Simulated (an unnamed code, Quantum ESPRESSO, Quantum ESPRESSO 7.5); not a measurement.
**2H-WSSe, 1 layer: biaxial strain by an ASE script**

How do the band edges of 2H-WSSe, 1 layer move against the vacuum when the sheet is stretched?

Program: Quantum ESPRESSO 7.5. Level of theory: plane-wave DFT, PBE, GBRV ultrasoft pseudopotentials (geometry by the unnamed code with PAW datasets; geometry under PBE). Results are calculated unless marked as measured.

### 1. The starting structure

The cell holds 3 atoms: 1 Se, 1 W and 1 S. Its edges and angles: a = 3.250 Å, b = 3.250 Å, c = 18.605 Å, α = 90.0°, β = 90.0°, γ = 120.0°. It derives from WSSe. Vacuum lies along c.

This sheet is a model structure: its symmetry is held, and its stability is not tested here.

### 2. Relaxation with the unnamed code

A relaxation in the unnamed code fixes the structure of this slab for the runs on it.

Contents of input.yaml:

```yaml
crystal:
  lattice:
    - [3.25, 0.0, 0.0]
    - [-1.625, 2.8145825623, 0.0]
    - [0.0, 0.0, 18.6048128084]
  atoms:
    - { symbol: Se, position: [0.3333333333, 0.6666666667, 0.4031214975] }
    - { symbol: W, position: [0.0, 0.0, 0.5058218017] }
    - { symbol: S, position: [0.3333333333, 0.6666666667, 0.5968785025] }
kpoints:
  mp_grid: { grid: [12, 12, 1] }
hamiltonian:
  xc: pbe
scf:
  occupations: { method: fermi_dirac, width: 0.05 }
  convergence: { dr2_threshold: 1.0e-08 }
efield:
  axis: 3
  dipole_correction: true
  ramp_position: 0.97
  ramp_width: 0.04
relax:
  f_tol: 0.01
  cell: { fix: [c, alpha, beta] }
output:
  write_potential: true
  write_density: true
  volumetric_format: npy
```

Started as:

```sh
> dft run input.yaml --threads 2 --pin off --max-ram 4096MiB --backend cpu --events-out ev --progress --plain --runs-dir out
```

The runs that follow: the script; the script: PBEsol, GBRV ultrasoft; worked from the printed numbers. Settings of the main run: cutoff 40 Ry, smearing, fd smearing, smearing width 0.002 Ry, SCF threshold 1.00e-9, maxstep 100, strains (-0.03, -0.015, 0, 0.015, 0.03), filled 13, k 12, k2 12, gbrv-pbe-1.5 potentials, 12×12×1 k-mesh, assume isolated esm, esm bc bc1.

Before running: what should come out for the C11 + C12, heights clamped, PBE, GBRV ultrasoft; and gap on the mesh at zero strain, PBE, GBRV ultrasoft?

The sheet's biaxial stiffness comes to 204 N/m and its gap at zero strain to 1.70 eV (PBE, GBRV ultrasoft). From −3 % to +3 % the gap on the mesh goes from 1.80 to 1.28 eV; it is direct at some strains and indirect at others. The valence top and conduction bottom bend along the series, so the script's straight-line slope describes them poorly.

```
C11 + C12, heights clamped, PBE, GBRV ultrasoft                                            : 204 N/m
gap on the mesh at zero strain, PBE, GBRV ultrasoft                                        : 1.70 eV
valence top below the mean of the two vacuum levels at zero strain, PBE, GBRV ultrasoft    : 5.42 eV
C11 + C12, heights clamped, PBEsol, GBRV ultrasoft                                         : 196 N/m
gap on the mesh at zero strain, PBEsol, GBRV ultrasoft                                     : 1.69 eV
valence top below the mean of the two vacuum levels at zero strain, PBEsol, GBRV ultrasoft : 5.48 eV
```

Heights are clamped under strain, which makes a sheet with several atomic planes too stiff. Zero strain is the PBE cell; under PBEsol the energy is lowest near -1.4 %, so its stiffness is taken away from its own minimum. Semilocal gaps are too small. The sheet carries a dipole, so the two faces have unlike vacuum levels and the zero lies between them. Spin-orbit coupling is left out; depending on the atoms that carry the levels of interest, it can split and shift them by tenths of an eV to an eV or more.

Wall times of the underlying runs (WSeS, k-mesh 12×12×1), on shared hosts:

| program | run | level | atoms | cutoff | hardware | wall time |
| --- | --- | --- | --- | --- | --- | --- |
| unnamed code | cell relaxation | PBE | 3 | 420 eV | 2 threads of Arm Neoverse N1 | 41 s |

[Logs are printed without paths, hosts, clocks, repeated set-up lines and the standing remarks that a program may print on its own settings, such as how far it seeks lower states.]

[Hosts, paths, dates, database ids (printed as entryN), source tags and the programs' standing remarks are cut or masked in the printed files.]

[Maps of the electrostatic potential energy from the unnamed code leave out the sawtooth potential of an applied field or a dipole correction, so their vacuum need not be flat; planar profiles and work functions include it.]
